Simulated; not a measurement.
# Stack of Hf2CCl2 MXene under honeycomb MgO, unshifted in a perpendicular field

Wanted: the out-of-plane response of the stack of Hf2CCl2 MXene under honeycomb MgO, unshifted. A positive field points along +c.

Program: an electronic-structure code. Level of theory: plane-wave DFT, PBE-D3(BJ), built-in PAW. Results are calculated unless marked as measured.

## 1. The starting structure

The cell holds 7 atoms: 2 Cl, 2 Hf, 1 C, 1 O and 1 Mg. Its edges and angles: a = 3.294 Å, b = 3.294 Å, c = 49.233 Å, α = 90.0°, β = 90.0°, γ = 120.0°. Regions: layer 1: Hf2CCl2 MXene, 5 atoms (2 Cl, 2 Hf and 1 C); layer 2: honeycomb MgO, 2 atoms (1 O and 1 Mg). Vacuum lies along c.

Structure file:

```cif
data_structure
_symmetry_space_group_name_H-M 'P 1'
_symmetry_Int_Tables_number 1
_cell_length_a 3.2945
_cell_length_b 3.2945
_cell_length_c 49.2328
_cell_angle_alpha 90.000
_cell_angle_beta 90.000
_cell_angle_gamma 120.000
_cell_volume 462.77
loop_
_atom_site_label
_atom_site_type_symbol
_atom_site_fract_x
_atom_site_fract_y
_atom_site_fract_z
_atom_site_occupancy
Cl1 Cl 0.33333 0.66667 0.40725 1
Hf2 Hf 0.66667 0.33333 0.44317 1
C3 C 0.00000 0.00000 0.46953 1
Hf4 Hf 0.33333 0.66667 0.49589 1
Cl5 Cl 0.66667 0.33333 0.53182 1
O6 O 0.66667 0.33333 0.59275 1
Mg7 Mg 0.33333 0.66667 0.59275 1
```

## 2. Relaxing the slab

The starting cell is a guess, so the in-plane lattice and the atoms are relaxed first, with the slab cut off from its images along the normal.

input.yaml reads:

```yaml
crystal:
  lattice:
    - [3.2945, 0.0, 0.0]
    - [-1.64725, 2.8531206928, 0.0]
    - [0.0, 0.0, 49.2328385139]
  atoms:
    - { symbol: Cl, position: [0.3333333333, 0.6666666667, 0.4072485074] }
    - { symbol: Hf, position: [0.6666666667, 0.3333333333, 0.4431730556] }
    - { symbol: C, position: [0.0, 0.0, 0.4695325306] }
    - { symbol: Hf, position: [0.3333333333, 0.6666666667, 0.4958920056] }
    - { symbol: Cl, position: [0.6666666667, 0.3333333333, 0.5318165539] }
    - { symbol: O, position: [0.6666666667, 0.3333333333, 0.5927514926] }
    - { symbol: Mg, position: [0.3333333333, 0.6666666667, 0.5927514926] }
  periodic: [true, true, false]
kpoints:
  mp_grid: { grid: [12, 12, 1] }
hamiltonian:
  xc: pbe
  dispersion: d3bj
scf:
  occupations: { method: fermi_dirac, width: 0.05 }
  convergence: { dr2_threshold: 1.0e-09 }
relax:
  f_tol: 0.004
  max_steps: 90
  cell: {}
output:
  write_potential: true
  write_density: true
  volumetric_format: npy
```

Command:

```
dft run input.yaml --threads 2 --pin off --max-ram 3072MiB --backend cpu --events-out ev --progress --plain --runs-dir out
```

Numbers of over 12 decimals in the logs are rounded to 6 here.

Output:

```text
Warning: relax.cell: scf.convergence.dr2_threshold = 1e-9 eV is looser than the 1.91222604049e-10 eV advised for a relaxation that steers and ends on the stress (1e-10 eV for each atom of the cell: 7, times the square of relax.cell.stress_2d_tol = 0.05 N/m over 19.1 Å (the atoms' height at the walk's start and 5 Å past either face), 2.613e-2 GPa, over a crystal's default 0.05). What an SCF threshold leaves in a stress goes as its square root, and in the free energy as the threshold itself, and one threshold admits the most on a small cell: [figures from the program's tests cut] Set scf.convergence.dr2_threshold to 1.91222604049e-10 eV or tighter. [rest of the remark cut]
Engine: dft, x86_64-unknown-linux-gnu
Pseudopotentials: kind: paw
Pseudopotential: Cl, paw, valence charge 7, recommended cutoff 420 eV (normal), Cl.paw
Pseudopotential: Hf, paw, valence charge 26, recommended cutoff 420 eV (normal), Hf.paw
Pseudopotential: C, paw, valence charge 4, recommended cutoff 420 eV (normal), C.paw
Pseudopotential: O, paw, valence charge 6, recommended cutoff 420 eV (normal), O.paw
Pseudopotential: Mg, paw, valence charge 10, recommended cutoff 420 eV (normal), Mg.paw
Functional definition: PBE
  parameter kappa = 0.804
  parameter beta = 0.066725
  exchange = pbe_x(kappa = kappa, mu = beta*pi^2/3)
  correlation = pbe_c(beta = beta)
Crystal: 7 atoms, lattice volume = 462.769 Å³
Basis set: ecut = 420 eV, 9189 PW (Γ), exchange–correlation on 48×48×720 points (8 copies of the dense FFT grid, shifted against one another)
Bands: 52, of which v1, the nominal top of the filled ones, is band 43 counted from 1 (42 counted from 0)
Symmetry: 6 space group operations
Space group: P3m1 (ITA 156), of the structure as read, at distance tolerance 7.7e-5 Å
k-points: 19 of 144 (time reversal used)
Non-local potential: Cl, projectors of the file, l = 0: 2, l = 1: 2, l = 2: 2
Non-local potential: Hf, projectors of the file, l = 0: 3, l = 1: 2, l = 2: 2, l = 3: 3
Non-local potential: C, projectors of the file, l = 0: 2, l = 1: 2, l = 2: 1
Non-local potential: O, projectors of the file, l = 0: 2, l = 1: 2, l = 2: 1
Non-local potential: Mg, projectors of the file, l = 0: 3, l = 1: 2, l = 2: 1
PAW form: soft (Blöchl's): semilocal exchange-correlation on the pseudo side does not see the compensation charge
PAW one-centre angular grid: Cl, 110 points (default); XC on 64 Gauss nodes
PAW one-centre angular grid: Hf, 590 points (default); XC on 64 Gauss nodes
PAW one-centre angular grid: C, 110 points (default); XC on 64 Gauss nodes
PAW one-centre angular grid: O, 110 points (default); XC on 64 Gauss nodes
PAW one-centre angular grid: Mg, 110 points (default); XC on 64 Gauss nodes
Initial density: superposition of atomic densities (neutral atoms: chi_scale 0, normalization atom), corrected by the library's trained network
Initial wavefunctions: pseudopotential atomic-orbital guess
Functional: x = pbe(κ = 0.804, μ = 0.219515), c = pbe(β = 0.066725)
SCF iter   1: F=—  HF=-36354.418247 eV  |F-HF|=—  |Δ(HF+E_count)|=         —  Δρ=2.41e-3  dr2=2.20e-1  ethr=1.77e-3  ⟨swp⟩=13.2  Hψ=6140  notcnv=0  defer=21
preconditioner: auto → LDOS  [insulator: Δε(μ)=0.152 eV  Ē_g=12.795 eV  σ=0.050 eV  W_gap=0.60  n_scr=32 (ndim 8)  ℏωp=13.6 eV  f_vac=0.747  D(μ)=1.49/eV (n_scr^D=10)  ε∞_Penn≈2.1  β→1.0]
SCF iter   2: F=—  HF=-36354.389374 eV  |F-HF|=—  |Δ(HF+E_count)|=   2.89e-2  Δρ=2.39e-3  dr2=5.05e-2  ethr=2.56e-4  ⟨swp⟩=4.9  Hψ=2136  notcnv=0  defer=54
SCF iter   3: F=—  HF=-36354.379516 eV  |F-HF|=—  |Δ(HF+E_count)|=   9.86e-3  Δρ=6.18e-4  dr2=2.74e-3  ethr=5.88e-5  ⟨swp⟩=3.2  Hψ=1925  notcnv=0  defer=53
SCF iter   4: F=—  HF=-36354.379191 eV  |F-HF|=—  |Δ(HF+E_count)|=   3.25e-4  Δρ=1.53e-4  dr2=1.85e-4  ethr=3.19e-6  ⟨swp⟩=3.2  Hψ=2153  notcnv=0  defer=53
SCF iter   5: F=—  HF=-36354.379176 eV  |F-HF|=—  |Δ(HF+E_count)|=   1.57e-5  Δρ=1.15e-4  dr2=5.84e-5  ethr=2.15e-7  ⟨swp⟩=3.9  Hψ=2170  notcnv=0  defer=53
SCF iter   6: F=—  HF=-36354.379259 eV  |F-HF|=—  |Δ(HF+E_count)|=   8.36e-5  Δρ=4.35e-5  dr2=9.35e-6  ethr=6.79e-8  ⟨swp⟩=3.3  Hψ=1766  notcnv=0  defer=53
SCF iter   7: F=—  HF=-36354.379261 eV  |F-HF|=—  |Δ(HF+E_count)|=   1.77e-6  Δρ=1.09e-5  dr2=6.11e-7  ethr=1.09e-8  ⟨swp⟩=3.5  Hψ=2100  notcnv=0  defer=53
SCF iter   8: F=—  HF=-36354.379111 eV  |F-HF|=—  |Δ(HF+E_count)|=   1.50e-4  Δρ=4.69e-6  dr2=9.10e-8  ethr=7.10e-10  ⟨swp⟩=3.3  Hψ=2302  notcnv=0  defer=53
SCF iter   9: F=—  HF=-36354.379111 eV  |F-HF|=—  |Δ(HF+E_count)|=   2.30e-7  Δρ=1.49e-6  dr2=1.35e-8  ethr=1.06e-10  ⟨swp⟩=3.3  Hψ=2023  notcnv=0  defer=53
SCF iter  10: F=-36354.379111 eV  HF=-36354.379111 eV  |F-HF|=8.45e-9  |Δ(HF+E_count)|=   3.65e-8  Δρ=4.14e-7  dr2=7.52e-10  ethr=1.16e-12  ⟨swp⟩=11.1  Hψ=10326  notcnv=0
SCF 1 converged in 10 iterations: F = -36354.379111 eV  dr2 = 7.52e-10
  greatest PAW one-centre occupation: 1.000 electrons in one spin orbital (limit 2), on the Mg atom at site 6 (counted from 0), in its partial waves of l = 1
relax step   1: F+E_penalty+E_count = -36354.37911142 eV  Δ(F+E_penalty+E_count) = +0.000e0 eV  max|allowed force component| = 2.137e0 eV/Å  Δτ_max = 0.0000 Å  P = +2.010 N/m  Ω = 462.769 Å³  fix = [c, alpha, beta]  reactions: c +0.000 N/m  (10 SCF iters, accepted)
Crystal: 7 atoms, lattice volume = 468.621 Å³
Basis set: ecut = 420 eV, 9309 PW (Γ), exchange–correlation on 48×48×720 points (8 copies of the dense FFT grid, shifted against one another)
Initial density: handed on by an earlier stage of this run
Initial wavefunctions: those handed on with the density
iter 1 solved again at ethr=3.01e-4 eV; its pass at ethr=3.10e-3 eV (dr2=2.59e-1 eV) is discarded
SCF iter   1: F=—  HF=-36354.570049 eV  |F-HF|=—  |Δ(HF+E_count)|=         —  Δρ=7.66e-3  dr2=2.65e-1  ethr=3.01e-4  ⟨swp⟩=4.4  Hψ=6437  notcnv=0  defer=2
preconditioner: auto → LDOS  [insulator: Δε(μ)=0.242 eV  Ē_g=12.866 eV  σ=0.050 eV  W_gap=0.68  n_scr=32 (ndim 8)  ℏωp=13.5 eV  f_vac=0.748  D(μ)=0.69/eV (n_scr^D=8)  ε∞_Penn≈2.1  β→1.0]
SCF iter   2: F=—  HF=-36354.647774 eV  |F-HF|=—  |Δ(HF+E_count)|=   7.77e-2  Δρ=8.17e-3  dr2=5.07e-1  ethr=3.01e-4  ⟨swp⟩=5.6  Hψ=3035  notcnv=0  defer=33
SCF iter   3: F=—  HF=-36354.512057 eV  |F-HF|=—  |Δ(HF+E_count)|=   1.36e-1  Δρ=1.17e-3  dr2=6.69e-3  ethr=3.01e-4  ⟨swp⟩=4.7  Hψ=2187  notcnv=0  defer=60
SCF iter   4: F=—  HF=-36354.512403 eV  |F-HF|=—  |Δ(HF+E_count)|=   3.46e-4  Δρ=3.19e-4  dr2=1.03e-3  ethr=7.78e-6  ⟨swp⟩=3.2  Hψ=2434  notcnv=0  defer=60
[...]
relax step   4: F+E_penalty+E_count = -36354.67751027 eV  Δ(F+E_penalty+E_count) = -1.811e-2 eV  max|allowed force component| = 7.872e-2 eV/Å  Δτ_max = 0.0225 Å  P = +1.201 N/m  Ω = 474.797 Å³  energy of the carried Pulay correction = -3.057e-3 eV  fix = [c, alpha, beta]  reactions: c +0.000 N/m  (9 SCF iters, accepted)
relax step   5: F+E_penalty+E_count = -36354.67923405 eV  Δ(F+E_penalty+E_count) = -1.724e-3 eV  max|allowed force component| = 3.301e-2 eV/Å  Δτ_max = 0.0502 Å  P = +0.203 N/m  Ω = 477.327 Å³  energy of the carried Pulay correction = -3.690e-3 eV  fix = [c, alpha, beta]  reactions: c +0.000 N/m  (9 SCF iters, accepted)
relax step   6: F+E_penalty+E_count = -36354.67940530 eV  Δ(F+E_penalty+E_count) = -1.712e-4 eV  max|allowed force component| = 2.450e-2 eV/Å  Δτ_max = 0.0310 Å  P = +0.023 N/m  Ω = 477.754 Å³  energy of the carried Pulay correction = -3.797e-3 eV  fix = [c, alpha, beta]  reactions: c +0.000 N/m  (9 SCF iters, accepted)
relax step   7: F+E_penalty+E_count = -36354.67943756 eV  Δ(F+E_penalty+E_count) = -3.226e-5 eV  max|allowed force component| = 4.897e-3 eV/Å  Δτ_max = 0.0042 Å  P = +0.006 N/m  Ω = 477.724 Å³  energy of the carried Pulay correction = -3.790e-3 eV  fix = [c, alpha, beta]  reactions: c +0.000 N/m  (8 SCF iters, accepted)
relax step   8: F+E_penalty+E_count = -36354.67943487 eV  Δ(F+E_penalty+E_count) = +2.694e-6 eV  max|allowed force component| = 3.599e-3 eV/Å  Δτ_max = 0.0005 Å  P = -0.001 N/m  Ω = 477.737 Å³  energy of the carried Pulay correction = -3.793e-3 eV  fix = [c, alpha, beta]  reactions: c -0.000 N/m  (6 SCF iters, accepted)
relax step   9: F+E_penalty+E_count = -36354.68419970 eV  Δ(F+E_penalty+E_count) = -4.765e-3 eV  max|allowed force component| = 3.599e-3 eV/Å  Δτ_max = 0.0000 Å  P = +0.089 N/m  Ω = 477.737 Å³  fix = [c, alpha, beta]  reactions: c +0.000 N/m  stress off target by 8.90e-2 N/m on what of the cell is left free  SCF on the basis re-selected at this cell (its energy is not comparable with the rows above)  (7 SCF iters)
relax step  10: F+E_penalty+E_count = -36354.68415488 eV  Δ(F+E_penalty+E_count) = +4.482e-5 eV  max|allowed force component| = 1.365e-4 eV/Å  Δτ_max = 0.0006 Å  P = +0.004 N/m  Ω = 477.973 Å³  energy of the carried Pulay correction = -5.977e-5 eV  fix = [c, alpha, beta]  reactions: c +0.000 N/m  (6 SCF iters, accepted)
iter 1 solved again at ethr=3.46e-7 eV; its pass at ethr=3.10e-3 eV (dr2=2.97e-4 eV) is discarded
SCF iter   1: F=—  HF=-36354.684234 eV  |F-HF|=—  |Δ(HF+E_count)|=         —  Δρ=5.95e-6  dr2=1.56e-8  ethr=3.46e-7  ⟨swp⟩=6.0  Hψ=10538  notcnv=0
eigensolver tolerance schedule: the retry pair's looser diagonalisation over-reported the residual by 19117.94 of it (diagonalisation noise at an unbounded share of the residual, at the tolerance the schedule requests for it); recorded, not acted on — ethr = c·dr2/N_el stays at c = 1.0e-1
SCF iter   2: F=—  HF=-36354.684225 eV  |F-HF|=—  |Δ(HF+E_count)|=   8.99e-6  Δρ=4.77e-6  dr2=8.33e-8  ethr=1.81e-11  ⟨swp⟩=7.1  Hψ=4693  notcnv=0
SCF iter   3: F=—  HF=-36354.684225 eV  |F-HF|=—  |Δ(HF+E_count)|=   1.68e-8  Δρ=1.73e-6  dr2=6.90e-9  ethr=1.81e-11  ⟨swp⟩=4.0  Hψ=2412  notcnv=0
SCF iter   4: F=—  HF=-36354.684223 eV  |F-HF|=—  |Δ(HF+E_count)|=   2.54e-6  Δρ=1.10e-6  dr2=1.87e-9  ethr=8.03e-12  ⟨swp⟩=3.2  Hψ=1674  notcnv=0
SCF iter   5: F=-36354.684225 eV  HF=-36354.684225 eV  |F-HF|=2.63e-7  |Δ(HF+E_count)|=   2.27e-6  Δρ=3.29e-7  dr2=6.05e-10  ethr=1.16e-12  ⟨swp⟩=22.2  Hψ=9462  notcnv=0
SCF 11 converged in 5 iterations: F = -36354.684225 eV  dr2 = 6.05e-10
relax step  11: F+E_penalty+E_count = -36354.68422514 eV  Δ(F+E_penalty+E_count) = -7.026e-5 eV  max|allowed force component| = 1.348e-4 eV/Å  Δτ_max = 0.0000 Å  P = +0.005 N/m  Ω = 477.973 Å³  fix = [c, alpha, beta]  reactions: c +0.000 N/m  stress off target by 4.72e-3 N/m on what of the cell is left free  SCF on the basis re-selected at this cell (its energy is not comparable with the rows above)  (5 SCF iters)
basis re-selected at this cell: Δ(F+E_penalty+E_count) = -7.026e-5 eV, ΔP = +0.000 N/m vs the last step (what re-selecting the basis moved, of the pressure what is left beyond the Pulay correction that the steps carried, after the strain that the cell walked since its last selection, with what the two solves' SCF thresholds leave and, on support functions, any second-order correction that the steps lacked; it is no m [...]
WARN: The output density's exchange-correlation potential varies sharply where the density is thin. Do not read a vacuum level from v_tot or v_xc, or from such a field of the output density. On a cell that repeats whose density bears no net charge and no dipole along the vacuum's axis use v_es (v_loc + v_h of the components); under efield.dipole_correction with no amplitude use v_es + v_field, which holds any externa [...]
SCF converged after 5 iterations
Free energy (F): -36354.684225 eV
Harris-Foulkes:  -36354.684225 eV  (|F-HF|=2.63e-7)
Internal energy: -36354.677057 eV  (E = F + TS)
E sigma→0 (E₀):  -36354.680641 eV
Entropy (-TS):   -0.007168 eV (-1.024 meV/atom)
Fermi energy:    -3.871169 eV
--- Per-component energies (eV) ---
  E_band       = -1933.997782
  E_kinetic    = 1514.899010
  E_local      = -636627.931868  (includes V_loc(G=0)·N_el)
  E_nonlocal   = -2261.111209
  E_hartree    = 316813.990259
  E_xc         = -968.643333
  E_vxc        = -972.471417  (∫ρ·V_xc dr)
  E_paw        = -15722.299984  (= ΣΔE_a)
  E_vpaw       = 2784.638407  (= ΣTr[D̂ρ^β])
  E_aug_tail   = 0.002616  (compensation charges beyond the density's cutoff)
  E_ewald      = 300898.068954
  E_disp       = -1.651502  (pairwise vdW)
  E_smearing   = -0.007168  (= −TS)
  E_closure    = 0.000000  (closes the sum)
  Σ components = -36354.684225   (vs F -36354.684225, Δ=0.00e0)
--- Forces (eV/Å), atoms counted from 1 ---
  atom   1  Cl    -0.00000000     0.00000000     0.00013375
  atom   2  Hf    -0.00000000    -0.00000000    -0.00006509
  atom   3  C     -0.00000000     0.00000000     0.00007119
  atom   4  Hf     0.00000000     0.00000000    -0.00009352
  atom   5  Cl    -0.00000000    -0.00000000    -0.00001994
  atom   6  O      0.00000000     0.00000000    -0.00003837
  atom   7  Mg     0.00000000    -0.00000000     0.00000487
  max |Σ_I F_I| component: 7.11e-6 eV/Å
--- 2D stress c σ (N/m, compression-positive) ---
        0.004719      -0.000000       0.000000
       -0.000000       0.004719      -0.000000
        0.000000      -0.000000       0.000000
  P = ½ c Tr σ = 0.0047 N/m
--- Band table (eV; the first three rows and the last of 19) ---
  k-point 0: bands = [... 39 lower, -6.3500, -5.9186, -5.9186, -3.7441, -3.7441, -3.3350, -2.0752, -1.7105, ... 5 higher]
  k-point 1: bands = [... 39 lower, -6.3064, -6.1014, -5.9349, -4.0105, -3.5765, -3.2645, -1.9027, -1.6040, ... 5 higher]
  k-point 2: bands = [... 39 lower, -6.5384, -6.1915, -5.9785, -4.6258, -3.1182, -3.0694, -1.9412, -1.2227, ... 5 higher]
  k-point 18: bands = [... 39 lower, -7.2085, -7.1651, -5.5477, -3.3455, -2.8320, -2.8214, -1.1542, -0.2849, ... 5 higher]
  the weakly bound empty levels are not read free of the cell's end (no_gap_told)
--- Relaxed structure (9 steps of the walk, 9 accepted, 2 SCFs on fresh bases) ---
  F+E_penalty+E_count = -36354.68422514 eV   max|allowed force component| = 1.348e-4 eV/Å   (the final SCF, on the basis selected at the relaxed cell)
  cell:  # Å, volume = 477.9726 Å³
    - [3.348180, 1.9865458914302755e-18, 0]
    - [-1.674090, 2.899609, 0]
    - [0, 0, 49.2328385139]
  atoms:
    - { symbol: Cl, position: [0.333333, 0.666667, 0.407321] }
    - { symbol: Hf, position: [0.666667, 0.333333, 0.443862] }
    - { symbol: C, position: [-4.306410835344471e-18, 0, 0.467788] }
    - { symbol: Hf, position: [0.333333, 0.666667, 0.491719] }
    - { symbol: Cl, position: [0.666667, 0.333333, 0.528243] }
    - { symbol: O, position: [0.666667, 0.333333, 0.597194] }
    - { symbol: Mg, position: [0.333333, 0.666667, 0.597038] }
```

Elapsed: 3.5 min, on 2 threads of Intel Xeon Platinum 8375C at 2.90GHz (Ice Lake), shared host; peak memory 0.99 GiB.

The steps of the relaxation:

```
step  energy less that of the first step (eV)  largest force component (eV/Å)  volume (Å³)
   1                                   0.0000                          2.1371       462.77
   2                                  -0.1330                          2.2812       468.62
   3                                  -0.2803                          0.5514       470.63
   4                                  -0.2984                          0.0787       474.80
   5                                  -0.3001                          0.0330       477.33
   6                                  -0.3003                          0.0245       477.75
   7                                  -0.3003                          0.0049       477.72
   8                                  -0.3003                          0.0036       477.74
  9*                                  -0.3051                          0.0036       477.74
  10                                  -0.3050                          0.0001       477.97
 11*                                  -0.3051                          0.0001       477.97
```

Relaxation steps marked * repeat the geometry before them on a plane-wave basis chosen anew for their cell, so energy and pressure can jump there.

The run keeps the 6 symmetry operations that it works with, so distortions that break them were not tested.

```
cell as run  before  after  change
      a (Å)   3.294  3.348  +1.6 %
      b (Å)   3.294  3.348  +1.6 %
```

The atoms that moved most (Å, along periodic axes as changes of fractional coordinates times the final cell, across vacuum about the mean position):

```
atom     dx     dy      dz  length
  O6  0.000  0.000   0.219   0.219
 Mg7  0.000  0.000   0.211   0.211
 Hf4  0.000  0.000  -0.205   0.205
 Cl5  0.000  0.000  -0.176   0.176
  C3  0.000  0.000  -0.086   0.086
 Hf2  0.000  0.000   0.034   0.034
```

The relaxed structure:

```cif
data_structure
_symmetry_space_group_name_H-M 'P 1'
_symmetry_Int_Tables_number 1
_cell_length_a 3.3482
_cell_length_b 3.3482
_cell_length_c 49.2328
_cell_angle_alpha 90.000
_cell_angle_beta 90.000
_cell_angle_gamma 120.000
_cell_volume 477.97
loop_
_atom_site_label
_atom_site_type_symbol
_atom_site_fract_x
_atom_site_fract_y
_atom_site_fract_z
_atom_site_occupancy
Cl1 Cl 0.33333 0.66667 0.40732 1
Hf2 Hf 0.66667 0.33333 0.44386 1
C3 C 0.00000 0.00000 0.46779 1
Hf4 Hf 0.33333 0.66667 0.49172 1
Cl5 Cl 0.66667 0.33333 0.52824 1
O6 O 0.66667 0.33333 0.59719 1
Mg7 Mg 0.33333 0.66667 0.59704 1
```

This step gave:

| Item | Value |
| --- | --- |
| energy at zero smearing | -36354.6806 eV |

The lattice constant a goes from 3.294 to 3.348 Å.

(Part 1 of 3 ends here.)

[Logs are printed without paths, hosts, clocks, repeated set-up lines and the standing remarks that a program may print on its own settings, such as how far it seeks lower states.]

[Hosts, paths, dates, database ids (printed as entryN), source tags and the programs' standing remarks are cut or masked in the printed files.]

[Maps of the electrostatic potential energy from the program leave out the sawtooth potential of an applied field or a dipole correction, so their vacuum need not be flat; planar profiles and work functions include it.]
